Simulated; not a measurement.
# Simulated STM of V monolayer on W(100), started ferromagnetic

Wanted: filled- and empty-state images of V monolayer on W(100), started ferromagnetic.

Program: an electronic-structure code. Level of theory: plane-wave DFT, PBE, built-in PAW, in the first sound run; inputs show where later runs differ. Results are calculated unless marked as measured.

Most raw output is cut from this account.

## 1. Starting point

The cell holds 12 atoms: 10 W and 2 V. Cell: a = 4.469 Å, b = 4.469 Å, c = 24.847 Å, α = 90.0°, β = 90.0°, γ = 90.0°. Vacuum lies along c.

Structure file:

```cif
data_structure
_symmetry_space_group_name_H-M 'P 1'
_symmetry_Int_Tables_number 1
_cell_length_a 4.4689
_cell_length_b 4.4689
_cell_length_c 24.8473
_cell_angle_alpha 90.000
_cell_angle_beta 90.000
_cell_angle_gamma 90.000
_cell_volume 496.23
loop_
_atom_site_label
_atom_site_type_symbol
_atom_site_fract_x
_atom_site_fract_y
_atom_site_fract_z
_atom_site_occupancy
W1 W 0.00000 0.50000 0.34209 1
W2 W 0.50000 0.00000 0.34209 1
W3 W 0.00000 0.00000 0.40568 1
W4 W 0.50000 0.50000 0.40568 1
W5 W 0.00000 0.50000 0.46927 1
W6 W 0.50000 0.00000 0.46927 1
W7 W 0.00000 0.00000 0.53285 1
W8 W 0.50000 0.50000 0.53285 1
W9 W 0.00000 0.50000 0.59644 1
W10 W 0.50000 0.00000 0.59644 1
V11 V 0.00000 0.00000 0.65791 1
V12 V 0.50000 0.50000 0.65791 1
```

## 2. Relaxation

The structure is relaxed first, because levels and dipoles at a surface follow the positions of the outer atoms.

input.yaml reads:

```yaml
crystal:
  lattice:
    - [4.4689148571, 0.0, 0.0]
    - [0.0, 4.4689148571, 0.0]
    - [0.0, 0.0, 24.8473333333]
  atoms:
    - { symbol: W, position: [0.0, 0.5, 0.3420890236] }
    - { symbol: W, position: [0.5, 0.0, 0.3420890236] }
    - { symbol: W, position: [0.0, 0.0, 0.4056773363] }
    - { symbol: W, position: [0.5, 0.5, 0.4056773363] }
    - { symbol: W, position: [0.0, 0.5, 0.4692656489] }
    - { symbol: W, position: [0.5, 0.0, 0.4692656489] }
    - { symbol: W, position: [0.0, 0.0, 0.5328539615] }
    - { symbol: W, position: [0.5, 0.5, 0.5328539615] }
    - { symbol: W, position: [0.0, 0.5, 0.5964422742] }
    - { symbol: W, position: [0.5, 0.0, 0.5964422742] }
    - { symbol: V, position: [0.0, 0.0, 0.6579109764], spin: 3.0 }
    - { symbol: V, position: [0.5, 0.5, 0.6579109764], spin: 3.0 }
magnetization:
  spin_polarized: true
kpoints:
  mp_grid: { grid: [6, 6, 1] }
hamiltonian:
  xc: pbe
scf:
  occupations: { method: fermi_dirac, width: 0.1 }
  convergence: { dr2_threshold: 1.0e-08 }
efield:
  axis: 3
  dipole_correction: true
  ramp_position: 0.97
  ramp_width: 0.06
relax:
  f_tol: 0.015
  max_steps: 90
  constraints: [{ sites: [0, 1, 2, 3] }]
output:
  write_potential: true
  write_density: true
  volumetric_format: npy
```

Launch:

```bash
$ dft run input.yaml --threads 4 --pin off --max-ram 6144MiB --backend cpu --events-out ev --progress --plain --runs-dir out
```

The job ended after 4.1 min (4 threads of Arm Neoverse V1, shared host; peak memory 1.7 GiB).

The steps of the relaxation:

```
step  energy less that of the first step (eV)  largest force component (eV/Å)
   1                                   0.0000                          1.0833
   2                                   0.0862                          1.1405
   3                                  -0.1626                          0.1519
   4                                  -0.1654                          0.0398
   5                                  -0.1653                          0.0377
   6                                  -0.1655                          0.0003
```

Relaxation steps 2, 5 were tried and not accepted.

Forces are held to the 16 operations that the run works with; a distortion that breaks them can't arise in this run.

The atoms that moved most (Å):

```
atom     dx     dy      dz  length
 V11  0.000  0.000  -0.078   0.078
 V12  0.000  0.000  -0.078   0.078
  W9  0.000  0.000   0.069   0.069
 W10  0.000  0.000   0.069   0.069
  W7  0.000  0.000   0.034   0.034
  W8  0.000  0.000   0.034   0.034
  W5  0.000  0.000   0.017   0.017
  W6  0.000  0.000   0.017   0.017
```

Numbers from this step:

| Property | Result |
| --- | --- |
| energy at zero smearing | -109664.3304 eV |
| total moment | 2.686 μB |
| work function, upper face | 3.534 eV |
| work function, lower face | 4.230 eV |
| dipole along the normal | 0.07682 e·Å |
| step between the vacuum levels | -0.6960 eV |

Site moment by atom:

```
atom  site moment (μB)
  W1              0.00
  W2              0.00
  W3              0.00
  W4              0.00
  W5              0.03
  W6              0.03
  W7              0.03
  W8              0.03
  W9             -0.14
 W10             -0.14
 V11              1.22
 V12              1.22
```

The relaxation took 6 steps and lowered the energy by 0.17 eV; the largest force on the free atoms ends at 2.7e-4 eV/Å.

The work function of the upper face is 3.53 eV.

## 3. Images and spectra

This step: plane-wave DFT, PBE, built-in PAW; Tersoff-Hamann images.

In the Tersoff-Hamann model the current follows the density of the states between the Fermi level and the bias, at the tip's place. That density is a faint tail, so the mesh is dense, empty bands are added and converged tightly, and narrow windows give the spectrum.

input.yaml reads:

```yaml
crystal:
  lattice:
    - [4.4689148571, 0.0, 0.0]
    - [0.0, 4.4689148571, 0.0]
    - [0.0, 0.0, 24.8473333333]
  atoms:
    - { symbol: W, position: [0.0, 0.5, 0.3420890236] }
    - { symbol: W, position: [0.5, 0.0, 0.3420890236] }
    - { symbol: W, position: [0.0, 0.0, 0.4056773363] }
    - { symbol: W, position: [0.5, 0.5, 0.4056773363] }
    - { symbol: W, position: [0.0, 0.5, 0.4699371355] }
    - { symbol: W, position: [0.5, 0.0, 0.4699371355] }
    - { symbol: W, position: [0.0, 0.0, 0.5342344074] }
    - { symbol: W, position: [0.5, 0.5, 0.5342344074] }
    - { symbol: W, position: [0.0, 0.5, 0.5992119059] }
    - { symbol: W, position: [0.5, 0.0, 0.5992119059] }
    - { symbol: V, position: [0.0, 0.0, 0.6547651282], spin: 3.0 }
    - { symbol: V, position: [0.5, 0.5, 0.6547651282], spin: 3.0 }
magnetization:
  spin_polarized: true
kpoints:
  mp_grid: { grid: [14, 14, 1] }
hamiltonian:
  xc: pbe
scf:
  occupations: { method: fermi_dirac, width: 0.05 }
  convergence: { dr2_threshold: 1.0e-09 }
  n_extra_bands: 25
efield:
  axis: 3
  dipole_correction: true
  ramp_position: 0.97
  ramp_width: 0.06
output:
  band_densities:
    - { e_range: [-0.1, 0] }
    - { e_range: [-0.5, 0] }
    - { e_range: [-1.0, 0] }
    - { e_range: [0, 0.1] }
    - { e_range: [0, 0.5] }
    - { e_range: [0, 1.0] }
    - { e_range: [-2.0, -1.8] }
    - { e_range: [-1.8, -1.6] }
    - { e_range: [-1.6, -1.4] }
    - { e_range: [-1.4, -1.2] }
    - { e_range: [-1.2, -1.0] }
    - { e_range: [-1.0, -0.8] }
    - { e_range: [-0.8, -0.6] }
    - { e_range: [-0.6, -0.4] }
    - { e_range: [-0.4, -0.2] }
    - { e_range: [-0.2, 0.0] }
    - { e_range: [0.0, 0.2] }
    - { e_range: [0.2, 0.4] }
    - { e_range: [0.4, 0.6] }
    - { e_range: [0.6, 0.8] }
    - { e_range: [0.8, 1.0] }
    - { e_range: [1.0, 1.2] }
    - { e_range: [1.2, 1.4] }
    - { e_range: [1.4, 1.6] }
    - { e_range: [1.6, 1.8] }
    - { e_range: [1.8, 2.0] }
  band_residual_tolerance: 0.0001
  dos: { projected: true, e_range: [-5, 4] }
  write_potential: true
  write_density: true
  volumetric_format: npy
```

It took 6.5 min on 4 threads; peak memory 4.1 GiB.

This step gave:

```
energy at zero smearing        : -109664.3488 eV
total moment                   : 2.655 μB
work function, upper face      : 3.515 eV
work function, lower face      : 4.245 eV
dipole along the normal        : 0.08059 e·Å
decay constant at -0.1 V       : 0.9444 Å⁻¹
decay constant at -0.5 V       : 0.9639 Å⁻¹
decay constant at -1 V         : 0.9997 Å⁻¹
decay constant at +0.1 V       : 0.9115 Å⁻¹
decay constant at +0.5 V       : 0.8700 Å⁻¹
decay constant at +1 V         : 0.8903 Å⁻¹
step between the vacuum levels : -0.7302 eV
```

Tip height over the top atom over a1 and a2. Constant current at the density 1.058e-03 e/Å^3, sample bias +0.5 V.

Ten even steps from '_' (2.94 Å) to '@' (3.04 Å), each cell a mean:
```
@@@@@@@@%%####**++==--::..__________..::--==++**####%%@@@@@@
@@@@@@%%%%##****++==--::......__......::--==++****##%%%%@@@@
%%%%%%%%####****++==----::::::..::::::----==++****####%%%%%%
##########****++++++====--------------====++++++****########
************++++++++++++==============++++++++++++**********
++++++++++++++++++++++******************++++++++++++++++++++
------======++++++******##############******++++++======----
::::::----====++****####%%%%%%%%%%%%%%####****++====----::::
......::::--==++****##%%%%@@@@@@@@@@%%%%##****++==--::::....
______..::--==++**####%%@@@@@@@@@@@@@@%%####**++==--::..____
______..::--==++**##%%%%@@@@@@@@@@@@@@%%%%##**++==--::..____
______..::--==++**####%%@@@@@@@@@@@@@@%%####**++==--::..____
__......::--==++****##%%%%@@@@@@@@@@%%%%##****++==--::......
..::::::----==++****####%%%%%%%%%%%%%%####****++==----::::::
--------====++++++****##################****++++++====------
========++++++++++++**********************++++++++++++======
**********++++++++++++++++++++++++++++++++++++++++++********
########******++++++======----------======++++++******######
%%%%%%%%####****++====----::::::::::----====++****####%%%%%%
@@@@@@%%%%##****++==--::::..........::::--==++****##%%%%@@@@
@@@@@@@@%%####**++==--::..__________..::--==++**####%%@@@@@@
@@@@@@@@%%%%##**++==--::..__________..::--==++**##%%%%@@@@@@
```
Columns: a1 from 0 to 0.967; rows upwards: a2 from 0 to 0.967.

Tip height over the top atom over a1 and a2. Constant current at the density 2.269e-03 e/Å^3, sample bias +1 V, tip polarisation 0.4 along the up spin.

Ten even steps from '_' (2.84 Å) to '@' (3.12 Å), each cell a mean:
```
@@@@@@@@%%####**++==--::..__________..::--==++**####%%@@@@@@
@@@@@@%%%%##****++==--::......__......::--==++****##%%%%@@@@
%%%%%%%%####**++++==----::::::::::::::----==++++**####%%%%%%
##########****++++======--------------======++++****########
************++++++++++++==============++++++++++++**********
++++++++++++++++++++++++**************++++++++++++++++++++++
------========++++******##############******++++========----
::::::----====++++**######%%%%%%%%%%######**++++====----::::
......::::--==++****##%%%%@@@@@@@@@@%%%%##****++==--::::....
______..::--==++**####%%@@@@@@@@@@@@@@%%####**++==--::..____
______..::--==++**##%%%%@@@@@@@@@@@@@@%%%%##**++==--::..____
______..::--==++**####%%@@@@@@@@@@@@@@%%####**++==--::..____
__......::--==++****##%%%%@@@@@@@@@@%%%%##****++==--::......
::::::::----==++++**####%%%%%%%%%%%%%%####**++++==----::::::
--------======++++****##################****++++======------
========++++++++++++**********************++++++++++++======
********++++++++++++++++++++++++++++++++++++++++++++++******
########******++++========----------========++++******######
%%%%%%######**++++====----::::::::::----====++++**######%%%%
@@@@@@%%%%##****++==--::::..........::::--==++****##%%%%@@@@
@@@@@@@@%%####**++==--::..__________..::--==++**####%%@@@@@@
@@@@@@@@%%%%##**++==--::..__________..::--==++**##%%%%@@@@@@
```
Columns: a1 from 0 to 0.967; rows upwards: a2 from 0 to 0.967.

Tip height over the top atom over a1 and a2. Constant current at the density 7.769e-05 e/Å^3, sample bias -0.1 V, tip polarisation 0.4 along the up spin.

Ten even steps from '_' (2.941 Å) to '@' (3.023 Å), each cell a mean:
```
____..::--++**####%%%%%%##############%%%%%%####**++--::..__
....::--==++####%%%%%%%%%%##########%%%%%%%%%%####++==--::..
----==++**####%%%%@@@@%%%%%%%%##%%%%%%%%@@@@%%%%####**++==--
++++++**##%%%%@@@@@@@@@@%%%%%%%%%%%%%%@@@@@@@@@@%%%%##**++++
****####%%@@@@@@@@@@@@@@%%%%######%%%%@@@@@@@@@@@@@@%%####**
####%%%%@@@@@@@@@@@@@@%%%%####**####%%%%@@@@@@@@@@@@@@%%%%##
##%%%%%%@@@@@@@@@@@@%%##****++++++****##%%@@@@@@@@@@@@%%%%%%
##%%%%%%@@@@@@@@%%%%##**++==========++**##%%%%@@@@@@@@%%%%%%
####%%%%%%%%%%%%####**++--::::::::::--++**####%%%%%%%%%%%%##
########%%%%%%####**++==::..______..::==++**####%%%%%%######
##########%%######**==--::..______..::--==**######%%########
########%%%%%%####**++--::..______..::--++**####%%%%%%######
######%%%%%%%%%%####++==--::......::--==++####%%%%%%%%%%####
##%%%%%%%%@@@@%%%%####**++==------==++**####%%%%@@@@%%%%%%%%
%%%%%%%%@@@@@@@@@@%%%%##**++++++++++**##%%%%@@@@@@@@@@%%%%%%
####%%%%@@@@@@@@@@@@@@%%####******####%%@@@@@@@@@@@@@@%%%%##
**####%%%%@@@@@@@@@@@@@@%%%%######%%%%@@@@@@@@@@@@@@%%%%####
++++****##%%@@@@@@@@@@@@%%%%%%##%%%%%%@@@@@@@@@@@@%%##****++
======++**##%%%%@@@@@@@@%%%%%%##%%%%%%@@@@@@@@%%%%##**++====
::::::--++**####%%%%%%%%%%%%######%%%%%%%%%%%%####**++--::::
____..::==++**####%%%%%%##############%%%%%%####**++==::..__
____..::--==**######%%##################%%######**==--::..__
```
Columns: a1 from 0 to 0.967; rows upwards: a2 from 0 to 0.967.

Tip height over the top atom over a1 and a2. Constant current at the density 3.848e-05 e/Å^3, sample bias -0.5 V, tip polarisation 0.4 along the up spin.

Ten even steps from '0' (4.488 Å) to '9' (4.505 Å), each cell a mean:
```
001234577889999999998877543210
112345677889999999998877654321
333456678888899999888887665433
555667778888888888888887776655
666677788888777777788888777666
777788888877776667777888888777
888888887776655555667778888888
999888887765543334556778888899
999988877654322222345677888999
999998877643211011234677889999
999998877543210001234577889999
999998877543210001234577889999
999998877654321112345677889999
999888887665433333456678888899
888888887776655555667778888888
777788888777666666677788888777
667777888888777777788888877776
555667778888888888888887776655
334556778888899999888887765543
222345677888999999988877654322
011234677889999999998877643211
001234577889999999998877543210
```
Columns: a1 from 0 to 0.967; rows upwards: a2 from 0 to 0.967.

Density over a1 and a2. Constant height 4.5 Å over the top atom, sample bias -0.1 V, tip polarisation 0.4 along the up spin.

Values in units of 1e-6 e/Å³, 12 rows by 16 columns, each cell a mean:
```
4.9 4.9 4.9 5.0 5.0 5.1 5.1 5.1 5.1 5.1 5.1 5.1 5.0 5.0 4.9 4.9
4.9 4.9 5.0 5.0 5.0 5.1 5.1 5.1 5.1 5.1 5.1 5.1 5.0 5.0 5.0 4.9
5.0 5.0 5.0 5.0 5.0 5.0 5.0 5.0 5.0 5.0 5.0 5.0 5.0 5.0 5.0 5.0
5.1 5.1 5.1 5.1 5.0 5.0 5.0 5.0 5.0 5.0 5.0 5.0 5.0 5.1 5.1 5.1
5.1 5.1 5.1 5.1 5.0 5.0 4.9 4.9 4.9 4.9 5.0 5.0 5.0 5.1 5.1 5.1
5.1 5.1 5.1 5.1 5.0 5.0 4.9 4.8 4.8 4.9 4.9 5.0 5.0 5.1 5.1 5.1
5.1 5.1 5.1 5.1 5.0 5.0 4.9 4.9 4.9 4.9 4.9 5.0 5.0 5.1 5.1 5.1
5.1 5.1 5.1 5.1 5.0 5.0 5.0 4.9 4.9 4.9 5.0 5.0 5.0 5.1 5.1 5.1
5.0 5.0 5.0 5.0 5.0 5.0 5.0 5.0 5.0 5.0 5.0 5.0 5.0 5.0 5.0 5.0
5.0 5.0 5.0 5.0 5.0 5.1 5.1 5.1 5.1 5.1 5.1 5.1 5.0 5.0 5.0 5.0
4.9 4.9 5.0 5.0 5.0 5.1 5.1 5.1 5.1 5.1 5.1 5.1 5.0 5.0 4.9 4.9
4.8 4.9 4.9 5.0 5.0 5.1 5.1 5.1 5.1 5.1 5.1 5.1 5.0 5.0 4.9 4.8
```
Columns: a1 from 0 to 0.967; rows upwards: a2 from 0 to 0.967.

Table of local density of states 4 A over the top atom by energy, zero at the Fermi level; values in e/(Å³ eV):

```
energy (eV)  mean over the cell  over the first top atom  over the second top atom  over V (atom 11)  over W (atom 9)
      -1.90              4.5e-6                   3.5e-6                    3.5e-6            3.5e-6           5.5e-6
      -1.70              6.6e-6                   5.7e-6                    5.7e-6            5.7e-6           7.5e-6
      -1.50              1.6e-5                   1.5e-5                    1.5e-5            1.5e-5           1.8e-5
      -1.30              3.1e-5                   2.9e-5                    2.9e-5            2.9e-5           3.3e-5
      -1.10              3.6e-5                   3.3e-5                    3.3e-5            3.3e-5           3.9e-5
      -0.90              4.1e-5                   3.6e-5                    3.6e-5            3.6e-5           4.6e-5
      -0.70              4.5e-5                   3.8e-5                    3.8e-5            3.8e-5           5.2e-5
      -0.50              1.5e-4                   1.5e-4                    1.5e-4            1.5e-4           1.5e-4
      -0.30              1.7e-4                   1.6e-4                    1.6e-4            1.6e-4           1.7e-4
      -0.10              9.0e-5                   8.2e-5                    8.2e-5            8.2e-5           9.5e-5
      -0.05              1.0e-4                   9.2e-5                    9.2e-5            9.2e-5           1.1e-4
       0.05              1.2e-4                   1.2e-4                    1.2e-4            1.2e-4           1.3e-4
       0.10              9.7e-5                   9.0e-5                    9.0e-5            9.0e-5           1.0e-4
       0.30              3.9e-4                   4.0e-4                    4.0e-4            4.0e-4           3.8e-4
       0.50              6.3e-4                   6.6e-4                    6.6e-4            6.6e-4           6.1e-4
       0.70              4.4e-4                   4.8e-4                    4.8e-4            4.8e-4           4.0e-4
       0.90              3.9e-4                   4.5e-4                    4.5e-4            4.5e-4           3.2e-4
       1.10              3.5e-4                   4.0e-4                    4.0e-4            4.0e-4           3.1e-4
       1.30              3.3e-4                   3.7e-4                    3.7e-4            3.7e-4           2.8e-4
       1.50              2.8e-4                   3.2e-4                    3.2e-4            3.2e-4           2.4e-4
       1.70              4.5e-4                   5.2e-4                    5.2e-4            5.2e-4           3.9e-4
       1.90              5.1e-4                   6.4e-4                    6.4e-4            6.4e-4           4.0e-4
```

(Continued in part 2 of 2.)

[Logs are printed without paths, hosts, clocks, repeated set-up lines and the standing remarks that a program may print on its own settings, such as how far it seeks lower states.]

[Hosts, paths, dates, database ids (printed as entryN), source tags and the programs' standing remarks are cut or masked in the printed files.]
